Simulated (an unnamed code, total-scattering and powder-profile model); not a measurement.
# A powder scan of SrCr2H2

Simulated profile: kinematic lines, pseudo-Voigt shape with a Gaussian part from the instrument and a Lorentzian part 0.9λ/(D cos θ) + 4ε tan θ from the sample; no absorption or asymmetry.

Set-up: neutrons of λ = 2.41 Å; 5° to 90° in steps of 0.05°; instrument width H² = U tan²θ + V tan θ + W with U = 0.167, V = -0.0731, W = 0.144 deg²; strongest peak 100000 counts, Poisson noise, background 0.5 % of it at low angle. The phase is pure SrCr2H2. A made-up structure: cell and coordinates come from a PBEsol relaxation of a made-up starting structure. Peaks picked from the smoothed scan:

```
2θ (°)  height  FWHM (°)
25.612     5.1     0.737
43.710    20.0     0.788
51.351   100.0     0.879
52.576    37.2     0.349
70.737    16.7     0.951
80.301     5.5     1.046
83.382     2.5     0.889
85.963     2.7     0.897
```

Picked widths are read at half the prominence, so those of peaks with close neighbours or at the end of the range are artefacts.

Q: What cell do the peaks give, and how far can it be trusted?

On hexagonal axes (1/d² = 4(h² + hk + k²)/(3a²) + l²/c²) the peaks free of neighbours at other d are 25.612° = 001, 43.710° = 100, 70.737° = 102, 80.301° = 110, 83.382° = 003, 85.963° = 111. Least squares on the picked positions gives a = 3.7379 Å, c = 5.4356 Å, r.m.s. 0.0071° in 2θ. The other picked peaks are weak, overlap or lie at the end of the range, and are left out of the fit.

The simulation used a = 3.7378 Å, c = 5.4374 Å in P-3m1, with crystallites of 25 nm and microstrain 0.001; 8 lines above 0.2 % of the strongest lie in the range and 8 maxima were picked. The fitted edges miss the true ones by up to 0.0018 Å.

In the true structure no condition holds for general hkl: the lattice is primitive. The space group sets no further condition on zones or rows. Absences alone leave P3, P-3, P312, P321, P3m1, P31m, P-31m, P-3m1, P6, P-6, P6/m, P622, P6mm, P-6m2, P-62m and P6/mmm; intensities must choose among them.

Run time: 48 s on 4 threads of Intel Xeon Platinum 8375C at 2.90GHz (Ice Lake), shared host (unnamed code, cell relaxation, PBEsol, spin-polarised, SrCr2H2, 5 atoms, k-mesh 7×7×6, cutoff 420 eV).

[Logs are printed without paths, hosts, clocks, repeated set-up lines and the standing remarks that a program may print on its own settings, such as how far it seeks lower states.]

[A formula made up here can match a known compound.]
